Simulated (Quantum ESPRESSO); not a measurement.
# AlAs, zinc blende or diamond type, strained in the (001) plane: a series in biaxial strain in the plane, part 2 of 6

Aim: how the results for AlAs, zinc blende or diamond type, strained in the (001) plane change with biaxial strain in the plane.

Quantum ESPRESSO 7.5; plane-wave DFT, PBE, GBRV ultrasoft pseudopotentials.

So far. Step 2 (Relaxing cell and ions of the reference):  The last row is no step: it is a fresh SCF in the final cell with a new plane-wave basis, -0 meV from the row before.

## 3. Relaxing cell and ions, -4 %

What the set-up leaves free in this member is relaxed.

File m0.relax.in:

```
&control
  prefix = 'm0.relax'
  outdir = './out'
  pseudo_dir = './pseudo'
  nstep = 40
  forc_conv_thr = 0.001
  calculation = 'vc-relax'
/
&system
  ibrav = 0
  nat = 4
  ntyp = 2
  ecutwfc = 50
  ecutrho = 250
  occupations = 'fixed'
/
&electrons
  conv_thr = 1e-10
  mixing_beta = 0.6
  electron_maxstep = 120
/
&ions
/
&cell
  cell_dofree = 'z'
  press_conv_thr = 0.3
/
ATOMIC_SPECIES
  Al  26.9815  al_pbe_v1.uspp.F.UPF
  As  74.9216  as_pbe_v1.uspp.F.UPF
CELL_PARAMETERS angstrom
  3.89487803616000 0.00000000000000 0.00000000000000
  0.00000000000000 3.89487803616000 0.00000000000000
  0.00000000000000 0.00000000000000 5.72685275400000
ATOMIC_POSITIONS crystal
  Al  0.000000000000 0.000000000000 0.000000000000
  As  0.500000000000 0.000000000000 0.249999996600
  Al  0.500000000000 0.500000000000 0.500000000000
  As  0.000000000000 0.500000000000 0.750000003400
K_POINTS automatic
  6 6 6 0 0 0
```

Launch:

```sh
> OMP_NUM_THREADS=1 mpirun -n 4 pw.x -nk 4 -in m0.relax.in > m0.relax.out
```

What it wrote:

```text
[banner, memory and clock lines left out]
Program PWSCF v.7.5 starts
[citation notice left out]

[...]
Message from routine setup:
[...]
bravais-lattice index     =            0
     lattice parameter (alat)  =       7.3603  a.u.
     unit-cell volume          =     586.2736 (a.u.)^3
     number of atoms/cell      =            4
     number of atomic types    =            2
     number of electrons       =        16.00
     number of Kohn-Sham states=            8
     kinetic-energy cutoff     =      50.0000  Ry
     charge density cutoff     =     250.0000  Ry
     scf convergence threshold =      1.0E-10
     mixing beta               =       0.6000
     number of iterations used =            8  plain     mixing
     energy convergence thresh.=      1.0E-04
     force convergence thresh. =      1.0E-03
     press convergence thresh. =      3.0E-01
     Exchange-correlation= SLA  PW   PBE  PBE
                           (   1   4   3   4   0   0   0)
     nstep                     =           40

[...]
PseudoPot. # 1 for Al read from file:
     ./pseudo/al_pbe_v1.uspp.F.UPF
     Pseudo is Ultrasoft + core correction, Zval =  3.0
     Generated by new atomic code, or converted to UPF format
     Using radial grid of  893 points,  3 beta functions with:
                l(1) =   0
                l(2) =   1
                l(3) =   2
     Q(r) pseudized with  8 coefficients,  rinner =    0.900   0.900   0.900
                                                       0.900   0.900

     PseudoPot. # 2 for As read from file:
     ./pseudo/as_pbe_v1.uspp.F.UPF
     Pseudo is Ultrasoft + core correction, Zval =  5.0
     Generated by new atomic code, or converted to UPF format
     Using radial grid of  875 points,  6 beta functions with:
                l(1) =   0
                l(2) =   0
                l(3) =   1
                l(4) =   1
                l(5) =   2
                l(6) =   2
     Q(r) pseudized with  8 coefficients,  rinner =    1.300   1.300   1.300
                                                       1.300   1.300

     atomic species   valence    mass     pseudopotential
     Al                3.00    26.98150     Al( 1.00)
     As                5.00    74.92160     As( 1.00)

      8 Sym. Ops. (no inversion) found

[...]
number of k points=    40
[...]
Dense  grid:    39171 G-vectors     FFT dimensions: (  40,  40,  60)

     Smooth grid:    28061 G-vectors     FFT dimensions: (  36,  36,  50)

     Initial potential from superposition of free atoms

     starting charge      15.9946, renormalised to      16.0000
     Starting wfcs are   16 randomized atomic wfcs

     per-process dynamical memory:    36.6 Mb

     Self-consistent Calculation

     iteration #  1     ecut=    50.00 Ry     beta= 0.60
     Davidson diagonalization with overlap
     ethr =  1.00E-02,  avg # of iterations =  2.0

     Threshold (ethr) on eigenvalues was too large:
     Diagonalizing with lowered threshold

     Davidson diagonalization with overlap
     ethr =  8.11E-04,  avg # of iterations =  1.0

     total energy              =     -94.07143253 Ry
     estimated scf accuracy    <       0.13222010 Ry

     iteration #  2     ecut=    50.00 Ry     beta= 0.60
[...]
total energy              =     -94.09028885 Ry
     estimated scf accuracy    <       0.00919890 Ry

     iteration #  3     ecut=    50.00 Ry     beta= 0.60
[...]
total energy              =     -94.09054955 Ry
     estimated scf accuracy    <       0.00112427 Ry

     iteration #  4     ecut=    50.00 Ry     beta= 0.60
[...]
total energy              =     -94.09076188 Ry
     estimated scf accuracy    <       0.00005998 Ry

     iteration #  5     ecut=    50.00 Ry     beta= 0.60
[...]
total energy              =     -94.09078636 Ry
     estimated scf accuracy    <       0.00007470 Ry

     iteration #  6     ecut=    50.00 Ry     beta= 0.60
[...]
total energy              =     -94.09077972 Ry
     estimated scf accuracy    <       0.00006791 Ry

[...]
iteration # 23     ecut=    50.00 Ry     beta= 0.60
[...]
total energy              =     -94.09076646 Ry
     estimated scf accuracy    <          1.4E-09 Ry

     iteration # 24     ecut=    50.00 Ry     beta= 0.60
[...]
total energy              =     -94.09076646 Ry
     estimated scf accuracy    <          5.6E-09 Ry

     iteration # 25     ecut=    50.00 Ry     beta= 0.60
[...]
total energy              =     -94.09076646 Ry
     estimated scf accuracy    <          1.5E-09 Ry

     iteration # 26     ecut=    50.00 Ry     beta= 0.60
[...]
End of self-consistent calculation

          k = 0.0000 0.0000 0.0000 (  3501 PWs)   bands (ev):

    -6.8394  -4.8038  -0.4810   3.1977   3.1977   5.1614   5.3721   5.3721

          k = 0.0000 0.0000 0.1134 (  3493 PWs)   bands (ev):

    -6.7469  -5.0281  -0.1263   3.2940   3.2940   4.4331   5.1226   5.1226

[...]
highest occupied level (ev):     5.3721

!    total energy              =     -94.09076646 Ry
     estimated scf accuracy    <          9.4E-11 Ry

     The total energy is the sum of the following terms:
     one-electron contribution =       8.79518258 Ry
     hartree contribution      =       3.15185636 Ry
     xc contribution           =     -71.90190748 Ry
     ewald contribution        =     -34.13589791 Ry

     convergence has been achieved in  26 iterations

     Forces acting on atoms (cartesian axes, Ry/au):

     atom    1 type  1   force =     0.00000000    0.00000000    0.00000000
     atom    2 type  2   force =     0.00000000    0.00000000   -0.00000039
     atom    3 type  1   force =     0.00000000    0.00000000    0.00000000
     atom    4 type  2   force =     0.00000000    0.00000000    0.00000039

     Total force =     0.000001     Total SCF correction =     0.000005
     SCF correction compared to forces is large: reduce conv_thr to get better values

     Computing stress (Cartesian axis) and pressure

          total   stress  (Ry/bohr**3)                   (kbar)     P=       64.83
   0.00049506   0.00000000   0.00000000           72.83        0.00        0.00
   0.00000000   0.00049506   0.00000000            0.00       72.83        0.00
   0.00000000   0.00000000   0.00033190            0.00        0.00       48.82

     BFGS Geometry Optimization
     Energy error            =      1.6E-03 Ry
     Gradient error          =      3.9E-07 Ry/Bohr
     Cell gradient error     =      4.9E+01 kbar

     number of scf cycles    =   1
     number of bfgs steps    =   0

     enthalpy           new  =     -94.0907664590 Ry

     new trust radius        =       0.0401817071 bohr
     new conv_thr            =            1.0E-10 Ry

     new unit-cell volume =    591.13822 a.u.^3 (    87.59765 Ang^3 )
     density =      3.86344 g/cm^3

CELL_PARAMETERS (angstrom)
   3.894878036   0.000000000   0.000000000
   0.000000000   3.894878036   0.000000000
   0.000000000   0.000000000   5.774371419

ATOMIC_POSITIONS (crystal)
Al               0.0000000000        0.0000000000        0.0000000000
As               0.5000000000        0.0000000000        0.2499999609
Al               0.5000000000        0.5000000000        0.5000000000
As               0.0000000000        0.5000000000        0.7500000391

[...]
NEW-OLD atomic charge density approx. for the potential
     New effective cutoffs (rho, wfc):  249.44   50.00

     per-process dynamical memory:    78.0 Mb

[...]
!    total energy              =     -94.09219085 Ry
[...]
Total force =     0.000000     Total SCF correction =     0.000007
[...]
number of bfgs steps    =   1
[...]
new trust radius        =       0.0600240498 bohr
[...]
!    total energy              =     -94.09362284 Ry
[...]
Total force =     0.000001     Total SCF correction =     0.000000
[...]
number of bfgs steps    =   2
[...]
new trust radius        =       0.0722507814 bohr
[...]
!    total energy              =     -94.09425087 Ry
[...]
Total force =     0.000000     Total SCF correction =     0.000000
[...]
number of bfgs steps    =   3
[...]
new trust radius        =       0.0019997706 bohr
[...]
!    total energy              =     -94.09425135 Ry
[...]
Total force =     0.000000     Total SCF correction =     0.000000
[...]
Self-consistent Calculation

     iteration #  1     ecut=    50.00 Ry     beta= 0.60
     Davidson diagonalization with overlap
     ethr =  1.00E-06,  avg # of iterations =  9.3

     total energy              =     -94.07463719 Ry
     estimated scf accuracy    <       0.13316844 Ry

[...]
iteration # 19     ecut=    50.00 Ry     beta= 0.60
[...]
End of self-consistent calculation

          k = 0.0000 0.0000 0.0000 (  3645 PWs)   bands (ev):

    -6.9692  -5.1254  -0.8344   3.1074   3.1074   4.6835   5.1036   5.1036

          k = 0.0000 0.0000 0.1094 (  3653 PWs)   bands (ev):

    -6.8845  -5.3245  -0.5019   3.1963   3.1963   3.9485   4.8771   4.8771

[...]
highest occupied level (ev):     5.1036

!    total energy              =     -94.09426358 Ry
     estimated scf accuracy    <          5.5E-14 Ry

     The total energy is the sum of the following terms:
     one-electron contribution =       8.23842668 Ry
     hartree contribution      =       3.23212991 Ry
     xc contribution           =     -71.81334530 Ry
     ewald contribution        =     -33.75147487 Ry

     convergence has been achieved in  19 iterations

     Forces acting on atoms (cartesian axes, Ry/au):

     atom    1 type  1   force =     0.00000000    0.00000000    0.00000000
     atom    2 type  2   force =     0.00000000    0.00000000   -0.00000010
     atom    3 type  1   force =     0.00000000    0.00000000    0.00000000
     atom    4 type  2   force =     0.00000000    0.00000000    0.00000010

     Total force =     0.000000     Total SCF correction =     0.000000
     SCF correction compared to forces is large: reduce conv_thr to get better values

     Computing stress (Cartesian axis) and pressure

          total   stress  (Ry/bohr**3)                   (kbar)     P=       32.62
   0.00033268   0.00000000   0.00000000           48.94        0.00        0.00
   0.00000000   0.00033268   0.00000000            0.00       48.94        0.00
   0.00000000   0.00000000  -0.00000011            0.00        0.00       -0.02

[...]
```

Wall time 57 s (4 MPI ranks of Arm Neoverse V1, shared host); peak memory 0.41 GiB.

Relaxation path:

| step | energy less that of the first step (eV) | largest force (eV/Å) | volume (Å³) |
| --- | --- | --- | --- |
| 1 | 0.0000 | 0.0000 | 86.88 |
| 2 | -0.0194 | 0.0000 | 87.60 |
| 3 | -0.0389 | 0.0000 | 88.68 |
| 4 | -0.0474 | 0.0000 | 89.99 |
| 5 | -0.0474 | 0.0000 | 90.03 |
| 6 | -0.0476 | 0.0000 | 90.03 |

| conventional cell, symmetrised | before | after | change |
| --- | --- | --- | --- |
| a (Å) | 3.895 | 3.895 | -0.0 % |
| b (Å) | 3.895 | 3.895 | -0.0 % |
| c (Å) | 5.727 | 5.934 | +3.6 % |
| volume (Å³/atom) | 21.72 | 22.51 | +3.6 % |

The relaxed structure:

```cif
data_structure
_symmetry_space_group_name_H-M 'P 1'
_symmetry_Int_Tables_number 1
_cell_length_a 3.8949
_cell_length_b 3.8949
_cell_length_c 5.9344
_cell_angle_alpha 90.000
_cell_angle_beta 90.000
_cell_angle_gamma 90.000
_cell_volume 90.03
loop_
_atom_site_label
_atom_site_type_symbol
_atom_site_fract_x
_atom_site_fract_y
_atom_site_fract_z
_atom_site_occupancy
Al1 Al 0.00000 0.00000 0.00000 1
As2 As 0.50000 0.00000 0.25000 1
Al3 Al 0.50000 0.50000 0.50000 1
As4 As 0.00000 0.50000 0.75000 1
```

 The last row is no step: it is a fresh SCF in the final cell with a new plane-wave basis, -0 meV from the row before.

Read from the output:

* free energy: -1280.2177 eV
* valence top, on the run's zero: 5.104 eV

## 4. Self-consistent run, -4 %

The self-consistent run of this member.

File m0.scf.in:

```
&control
  prefix = 'm0.scf'
  outdir = './out'
  pseudo_dir = './pseudo'
  calculation = 'scf'
  tprnfor = .true.
/
&system
  ibrav = 0
  nat = 4
  ntyp = 2
  ecutwfc = 40
  ecutrho = 200
  occupations = 'fixed'
  nbnd = 12
/
&electrons
  conv_thr = 1e-09
  mixing_beta = 0.6
  electron_maxstep = 120
/
ATOMIC_SPECIES
  Al  26.9815  al_pbe_v1.uspp.F.UPF
  As  74.9216  as_pbe_v1.uspp.F.UPF
CELL_PARAMETERS angstrom
  3.89487803600000 0.00000000000000 0.00000000000000
  0.00000000000000 3.89487803600000 0.00000000000000
  0.00000000000000 0.00000000000000 5.93438135200000
ATOMIC_POSITIONS crystal
  Al  0.000000000000 0.000000000000 0.000000000000
  As  0.500000000000 0.000000000000 0.250000009300
  Al  0.500000000000 0.500000000000 0.500000000000
  As  0.000000000000 0.500000000000 0.749999990700
K_POINTS automatic
  6 6 6 0 0 0
```

Launch:

```sh
> OMP_NUM_THREADS=1 mpirun -n 4 pw.x -nk 4 -in m0.scf.in > m0.scf.out
```

What it wrote:

```text
[banner, memory and clock lines left out]
Program PWSCF v.7.5 starts
[citation notice left out]

[...]
Message from routine setup:
[...]
bravais-lattice index     =            0
     lattice parameter (alat)  =       7.3603  a.u.
     unit-cell volume          =     607.5189 (a.u.)^3
     number of atoms/cell      =            4
     number of atomic types    =            2
     number of electrons       =        16.00
     number of Kohn-Sham states=           12
     kinetic-energy cutoff     =      40.0000  Ry
     charge density cutoff     =     200.0000  Ry
     scf convergence threshold =      1.0E-09
     mixing beta               =       0.6000
     number of iterations used =            8  plain     mixing
     Exchange-correlation= SLA  PW   PBE  PBE
                           (   1   4   3   4   0   0   0)

[...]
PseudoPot. # 1 for Al read from file:
     ./pseudo/al_pbe_v1.uspp.F.UPF
     Pseudo is Ultrasoft + core correction, Zval =  3.0
     Generated by new atomic code, or converted to UPF format
     Using radial grid of  893 points,  3 beta functions with:
                l(1) =   0
                l(2) =   1
                l(3) =   2
     Q(r) pseudized with  8 coefficients,  rinner =    0.900   0.900   0.900
                                                       0.900   0.900

     PseudoPot. # 2 for As read from file:
     ./pseudo/as_pbe_v1.uspp.F.UPF
     Pseudo is Ultrasoft + core correction, Zval =  5.0
     Generated by new atomic code, or converted to UPF format
     Using radial grid of  875 points,  6 beta functions with:
                l(1) =   0
                l(2) =   0
                l(3) =   1
                l(4) =   1
                l(5) =   2
                l(6) =   2
     Q(r) pseudized with  8 coefficients,  rinner =    1.300   1.300   1.300
                                                       1.300   1.300

     atomic species   valence    mass     pseudopotential
     Al                3.00    26.98150     Al( 1.00)
     As                5.00    74.92160     As( 1.00)

      8 Sym. Ops. (no inversion) found

[...]
number of k points=    40
[...]
Dense  grid:    29071 G-vectors     FFT dimensions: (  36,  36,  54)

     Smooth grid:    20669 G-vectors     FFT dimensions: (  30,  30,  45)

     Initial potential from superposition of free atoms

     starting charge      15.9946, renormalised to      16.0000
     Starting wfcs are   16 randomized atomic wfcs

     per-process dynamical memory:    27.9 Mb

     Self-consistent Calculation

     iteration #  1     ecut=    40.00 Ry     beta= 0.60
     Davidson diagonalization with overlap
     ethr =  1.00E-02,  avg # of iterations =  3.4

     Threshold (ethr) on eigenvalues was too large:
     Diagonalizing with lowered threshold

     Davidson diagonalization with overlap
     ethr =  8.10E-04,  avg # of iterations =  1.1

     total energy              =     -94.07398730 Ry
     estimated scf accuracy    <       0.13186831 Ry

     iteration #  2     ecut=    40.00 Ry     beta= 0.60
[...]
total energy              =     -94.09336148 Ry
     estimated scf accuracy    <       0.01034705 Ry

     iteration #  3     ecut=    40.00 Ry     beta= 0.60
[...]
total energy              =     -94.09406405 Ry
     estimated scf accuracy    <       0.00121041 Ry

     iteration #  4     ecut=    40.00 Ry     beta= 0.60
[...]
total energy              =     -94.09412954 Ry
     estimated scf accuracy    <       0.00005741 Ry

     iteration #  5     ecut=    40.00 Ry     beta= 0.60
[...]
total energy              =     -94.09415648 Ry
     estimated scf accuracy    <       0.00000943 Ry

     iteration #  6     ecut=    40.00 Ry     beta= 0.60
[...]
total energy              =     -94.09416245 Ry
     estimated scf accuracy    <       0.00000028 Ry

     iteration #  7     ecut=    40.00 Ry     beta= 0.60
[...]
total energy              =     -94.09416288 Ry
     estimated scf accuracy    <       0.00000004 Ry

     iteration #  8     ecut=    40.00 Ry     beta= 0.60
[...]
total energy              =     -94.09416285 Ry
     estimated scf accuracy    <       0.00000011 Ry

     iteration #  9     ecut=    40.00 Ry     beta= 0.60
[...]
End of self-consistent calculation

          k = 0.0000 0.0000 0.0000 (  2607 PWs)   bands (ev):

    -6.9691  -5.1252  -0.8343   3.1075   3.1075   4.6837   5.1038   5.1038
     6.6451   7.0003   7.7006   9.2269

          k = 0.0000 0.0000 0.1094 (  2631 PWs)   bands (ev):

    -6.8844  -5.3243  -0.5018   3.1964   3.1964   3.9487   4.8773   4.8773
     6.7832   7.7709   7.8342   9.0614

[...]
highest occupied, lowest unoccupied level (ev):     5.1038    6.2607

!    total energy              =     -94.09416288 Ry
     estimated scf accuracy    <          8.6E-10 Ry

     The total energy is the sum of the following terms:
     one-electron contribution =       8.23947104 Ry
     hartree contribution      =       3.23217687 Ry
     xc contribution           =     -71.81433591 Ry
     ewald contribution        =     -33.75147488 Ry

     convergence has been achieved in   9 iterations

     Forces acting on atoms (cartesian axes, Ry/au):

     atom    1 type  1   force =     0.00000000    0.00000000    0.00000000
     atom    2 type  2   force =     0.00000000    0.00000000    0.00000168
     atom    3 type  1   force =     0.00000000    0.00000000    0.00000000
     atom    4 type  2   force =     0.00000000    0.00000000   -0.00000168

     Total force =     0.000002     Total SCF correction =     0.000004
     SCF correction compared to forces is large: reduce conv_thr to get better values

[...]
```

Run time: 6.8 s. Hardware: 4 MPI ranks; peak memory 0.33 GiB.

Read from the output:

| Quantity | Value |
| --- | --- |
| free energy | -1280.2163 eV |
| conduction bottom, on the run's zero | 6.261 eV |
| gap by band count | 1.157 eV |

(Continued in part 3 of 6.)

[Logs are printed without paths, hosts, clocks, repeated set-up lines and the standing remarks that a program may print on its own settings, such as how far it seeks lower states.]

[Hosts, paths, dates, database ids (printed as entryN), source tags and the programs' standing remarks are cut or masked in the printed files.]

[Maps of the electrostatic potential energy from the unnamed code leave out the sawtooth potential of an applied field or a dipole correction, so their vacuum need not be flat; planar profiles and work functions include it.]
